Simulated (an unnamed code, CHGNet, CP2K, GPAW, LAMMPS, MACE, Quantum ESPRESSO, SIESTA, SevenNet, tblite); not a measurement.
# CP2K runs on amorphous 35Lu2O3-65HfO2 (mol %) (63 atoms), part 2 of 2

Wanted: CP2K inputs and outputs for amorphous 35Lu2O3-65HfO2 (mol %) (63 atoms), checked against a plane-wave reference.

Program: CP2K 2026.2; the method stands at each step. Banners, paths, timers and routine set-up lines are dropped from the logs unmarked, and long logs keep their key lines alone; longer cuts are marked.

So far. Step 2 (PBE, DZVP-MOLOPT-SR, 600/50 Ry, diagonalisation): Forces lie 70 % from the reference's. Step 3 (PBE, DZVP-MOLOPT-SR, 600/50 Ry, TRS4 filter 1e-04, SCF …): Against the first run (70 %), the force difference from the reference is 105 % (9 SCF steps against 14).

## 4. PBE, DZVP-MOLOPT-SR, 210/50 Ry, diagonalisation

Method: Kohn-Sham DFT, PBE, GTH-PBE pseudopotentials, Gaussian and plane waves, DZVP-MOLOPT-SR-GTH, diagonalisation.

Input file input.inp:

```
&GLOBAL
  PROJECT cell
  RUN_TYPE ENERGY_FORCE
  PRINT_LEVEL LOW
&END GLOBAL
&FORCE_EVAL
  METHOD QS
  STRESS_TENSOR ANALYTICAL
  &DFT
    BASIS_SET_FILE_NAME BASIS_MOLOPT
    BASIS_SET_FILE_NAME BASIS_MOLOPT_UCL
    POTENTIAL_FILE_NAME GTH_POTENTIALS
    &MGRID
      CUTOFF 210
      REL_CUTOFF 50
    &END MGRID
    &QS
      EPS_DEFAULT 1.0E-12
    &END QS
    &SCF
      SCF_GUESS ATOMIC
      EPS_SCF 5.0E-06
      MAX_SCF 200
      ADDED_MOS 14
      &DIAGONALIZATION
        ALGORITHM STANDARD
      &END DIAGONALIZATION
      &SMEAR ON
        METHOD FERMI_DIRAC
        ELECTRONIC_TEMPERATURE [K] 580
      &END SMEAR
      &MIXING
        METHOD BROYDEN_MIXING
        ALPHA 0.3
        NBROYDEN 12
      &END MIXING
      &PRINT
        &RESTART OFF
        &END RESTART
      &END PRINT
    &END SCF
    &XC
      &XC_FUNCTIONAL PBE
      &END XC_FUNCTIONAL
    &END XC
    &PRINT
      &MULLIKEN ON
      &END MULLIKEN
      &HIRSHFELD ON
        SHAPE_FUNCTION DENSITY
      &END HIRSHFELD
      &MO ON
        EIGENVALUES T
        OCCUPATION_NUMBERS T
        MO_INDEX_RANGE 325 348
        &EACH
          QS_SCF 0
        &END EACH
        ADD_LAST NUMERIC
      &END MO
    &END PRINT
  &END DFT
  &SUBSYS
    &CELL
      A 9.58924 0.00000 0.00000
      B 0.00000 9.58924 0.00000
      C 0.00000 0.00000 9.58924
    &END CELL
    &COORD
      Lu 3.10548 3.22007 2.46693
      Lu 9.11112 6.25871 8.32346
      Lu 1.88390 3.13252 8.76083
      Lu 2.89787 7.79145 7.28495
      Lu 0.77232 4.35217 5.16745
      Lu 9.03124 1.26252 4.15387
      Lu 6.22802 3.14709 4.41393
      Lu 3.93725 0.48617 0.10069
      Lu 7.43751 6.75006 5.39615
      Lu 6.03844 7.30355 8.85135
      Lu 9.00238 4.50905 2.20620
      Lu 2.93594 5.85049 0.52942
      Hf 8.93612 9.42239 6.93734
      Hf 5.54306 1.26540 7.10275
      Hf 5.33354 9.58023 3.26533
      Hf 2.30871 7.30345 3.91711
      Hf 5.34562 6.08725 2.92942
      Hf 7.39848 1.11379 0.94809
      Hf 2.66504 1.55221 5.54335
      Hf 0.77280 8.96738 0.44926
[... 39 atom lines left out ...]
      O 9.09117 7.26673 0.79418
      O 1.49103 2.33853 3.93437
      O 7.18493 5.33373 8.89910
      O 7.62114 7.81705 7.32791
    &END COORD
    &KIND Lu
      BASIS_SET DZVP-MOLOPT-SR-GTH-q25
      POTENTIAL GTH-PBE-q25
    &END KIND
    &KIND Hf
      BASIS_SET DZVP-MOLOPT-SR-GTH-q12
      POTENTIAL GTH-PBE-q12
    &END KIND
    &KIND O
      BASIS_SET DZVP-MOLOPT-SR-GTH-q6
      POTENTIAL GTH-PBE-q6
    &END KIND
  &END SUBSYS
  &PRINT
    &FORCES ON
    &END FORCES
    &STRESS_TENSOR ON
    &END STRESS_TENSOR
  &END PRINT
&END FORCE_EVAL
```

Started as:

```
OMP_NUM_THREADS=2 cp2k.psmp -i input.inp > output.txt
```

Numbers of over 12 decimals in the logs are rounded to 6 here.

What it wrote:

```text
CP2K| version string:                                       CP2K version 2026.2
 CP2K| Input file name                                                 input.inp
 GLOBAL| Basis set file name                                        BASIS_MOLOPT
 GLOBAL| Potential file name                                      GTH_POTENTIALS
 GLOBAL| Run type                                                   ENERGY_FORCE
 GLOBAL| Total number of message passing processes                             1
 GLOBAL| Number of threads for this process                                    2
[... lines left out ...]
                        Smear method:                                FERMI_DIRAC
[... lines left out ...]
 Number of electrons:                                                        672
[... lines left out ...]
  Step     Update method    Convergence         Total energy    Change
[... lines left out ...]
  *** SCF run converged in    14 steps ***
[... lines left out ...]
  Fermi energy:                                                 0.287050
  Total energy:                                             -4341.173219
  Total energy (extrapolated to T->0):                      -4341.173219
[... lines left out ...]
 MO| E(Fermi):            0.287050 a.u.          7.811023 eV
[... lines left out ...]
     63       O      3       6.000          6.379                        -0.379
  Total Charge                                                            0.002
 !-----------------------------------------------------------------------------!
 ENERGY| Total FORCE_EVAL ( QS ) energy [hartree]          -4341.173172
 FORCES| Atomic forces [hartree/bohr]
 FORCES|   Atom     x               y               z               |f|
 FORCES|      1 -6.04782029E-02 -1.50376830E-01 -1.20975236E-01   2.02251852E-01
 FORCES|      2  2.25236983E-02  8.09268270E-02 -6.74957424E-02   1.07759656E-01
 FORCES|      3  8.23477782E-02 -1.45915649E-01 -1.46043417E-01   2.22263836E-01
[...]
FORCES|     62 -1.28333769E-02 -6.55854939E-03  8.48435953E-03   1.67240692E-02
 FORCES|     63 -1.41397476E-02 -2.21897589E-02 -6.60662576E-03   2.71286816E-02
 FORCES| Sum     2.99521202E-01 -1.05680172E-01 -2.87736521E-01
 FORCES| Total atomic force                                       4.28571528E-01
 STRESS| Analytical stress tensor [bar]
 STRESS|                        x                   y                   z
 STRESS|      x       -5.62889453457E+04  -1.48770542863E+04   7.36612125201E+03
 STRESS|      y       -1.48770542863E+04  -6.80010526673E+04  -2.21403474363E+04
 STRESS|      z        7.36612125201E+03  -2.21403474363E+04  -4.30298386412E+04
 STRESS| 1/3 Trace                                            -5.57732788847E+04
```

Numbers from this run, and their distance from the reference:

```
r.m.s. force component                           : 2.188 eV/Å
r.m.s. difference of force components            : 2130 meV/Å
longest difference of force vectors              : 12550 meV/Å
force difference over r.m.s. force               : 577.7 %
slope of forces against the reference's          : 1.417
correlation of force components                  : 0.2388
gap (highest filled to lowest empty level) : 3.26 eV
gap difference                                   : -0.0734 eV
pressure                                         : -5.577 GPa
pressure difference                              : 1.387 GPa
energy less the same-level run's                 : -193.4 meV/atom
r.m.s. force difference from the same-level run  : 2137 meV/Å
```

This is a coarse setting, run to see what it loses.

Against the first run (70 %), the force difference from the reference is 578 %: the grid matters here.

The difference per atom is largest on Lu (8.0 eV/Å on average, against 0.33 on O). The forces add up to 22 eV/Å instead of zero, usually a sign of too coarse a grid.

## 5. The ladder

Differences are against the plane-wave reference, forces as r.m.s. over components; share is that over the reference's r.m.s. force, slope the least-squares factor from reference forces to these. Total energies of different programs have different zeros and aren't compared.

| run | Δ force, r.m.s. (meV/Å) | share (%) | slope | Δ pressure (GPa) | Δ gap (eV) | cores |
| --- | --- | --- | --- | --- | --- | --- |
| reference | - | - | - | - | - | 4 |
| CP2K PBE, DZVP-MOLOPT-SR, 600/50 Ry, diagonalisation | 258 | 70.0 | 0.904 | -2.81 | -0.0174 | 4 |
| CP2K PBE, DZVP-MOLOPT-SR, 600/50 Ry, TRS4 filter 1e-04, SCF 1e-05 (coarse) | 389 | 105 | 0.857 | -1.42 | - | 4 |
| CP2K PBE, DZVP-MOLOPT-SR, 210/50 Ry, diagonalisation (coarse) | 2130 | 578 | 1.417 | 1.39 | -0.0734 | 2 |

Rows marked coarse were listed beforehand as settings not expected to be converged; some can still land near the reference.

Mean charges by element (e), by run and scheme:

| run | scheme | Lu | Hf | O |
| --- | --- | --- | --- | --- |
| reference | Löwdin | +1.10 | +1.45 | -0.68 |
| CP2K PBE, DZVP-MOLOPT-SR, 600/50 Ry, diagonalisation | Mulliken | +0.88 | +1.33 | -0.63 |
| CP2K PBE, DZVP-MOLOPT-SR, 600/50 Ry, diagonalisation | Hirshfeld | +0.86 | +0.55 | -0.41 |

The reference's Löwdin charges lack the electrons that the projection spills, 0.031 e an atom on average.

Within one program, basis, potentials and functional, energies share a zero. Each run against its twin at the usual cutoff or grid and solver:

| run | twin | Δ energy (meV/atom) | Δ force, r.m.s. (meV/Å) |
| --- | --- | --- | --- |
| CP2K PBE, DZVP-MOLOPT-SR, 600/50 Ry, TRS4 filter 1e-04, SCF 1e-05 | DZVP-MOLOPT-SR, 600/50 Ry, diagonalisation | 65.0 | 287 |
| CP2K PBE, DZVP-MOLOPT-SR, 210/50 Ry, diagonalisation | DZVP-MOLOPT-SR, 600/50 Ry, diagonalisation | -193 | 2137 |

Further runs of this program without a result: CP2K GFN1-xTB, diagonalisation (not converged); CP2K PBE, DZVP-MOLOPT-SR, 600/50 Ry, TRS4 filter 1e-07, SCF 1e-07 (not converged); CP2K PBE, DZVP-MOLOPT-SR, 600/50 Ry, TRS4 filter 1e-06, SCF 1e-06 (not converged).

## 6. Outcome

```json
{"nearest in forces": "CP2K PBE, DZVP-MOLOPT-SR, 600/50 Ry, diagonalisation, 70 %"}
```

The PBE run in local orbitals, coarse settings apart, differs by 70 % (CP2K PBE, DZVP-MOLOPT-SR, 600/50 Ry, diagonalisation); basis, grid and potentials can all enter, and differences of this size make the forces unusable. Runs with settings chosen to be coarse differ by 105 % (CP2K PBE, DZVP-MOLOPT-SR, 600/50 Ry, TRS4 filter 1e-04, SCF 1e-05) to 578 % (CP2K PBE, DZVP-MOLOPT-SR, 210/50 Ry, diagonalisation), their programs' other errors included. At the same functional, gaps differ from the reference's 3.33 eV by between -0.07 and -0.02 eV. In pressure, CP2K PBE, DZVP-MOLOPT-SR, 600/50 Ry, diagonalisation misses by -2.8 GPa, at the same functional. Charges hang on scheme and program or settings: among these rows the mean for Hf runs from +0.55 to +1.45 e. The potentials hold different valence shells: 826 electrons in the reference, 672 in CP2K with DZVP-MOLOPT-SR; this bears on differences. The quench rate of 10 K/ps is many orders above laboratory rates, so the cell is likely richer in defects and strain than a real sample. The network of bonds at the start is that of the classical potential that made the cell, and needn't be the one that DFT or experiment would give. The reference's pressure of -7.0 GPa belongs to a cell and atoms that aren't relaxed at this level. The electronic-structure runs sample only Γ, in a cell whose shortest periodic width is 10 Å. Spin–orbit coupling is left out, which matters for the levels of the heavy elements.

[Also dropped from logs without a mark: logging warnings of Python, and SIESTA's first energy breakdown and zero terms.]

[Logs are printed without paths, hosts, clocks, repeated set-up lines and the standing remarks that a program may print on its own settings, such as how far it seeks lower states.]

[Hosts, paths, dates, database ids (printed as entryN), source tags and the programs' standing remarks are cut or masked in the printed files.]

[This study's Quantum ESPRESSO runs used version 7.5.]
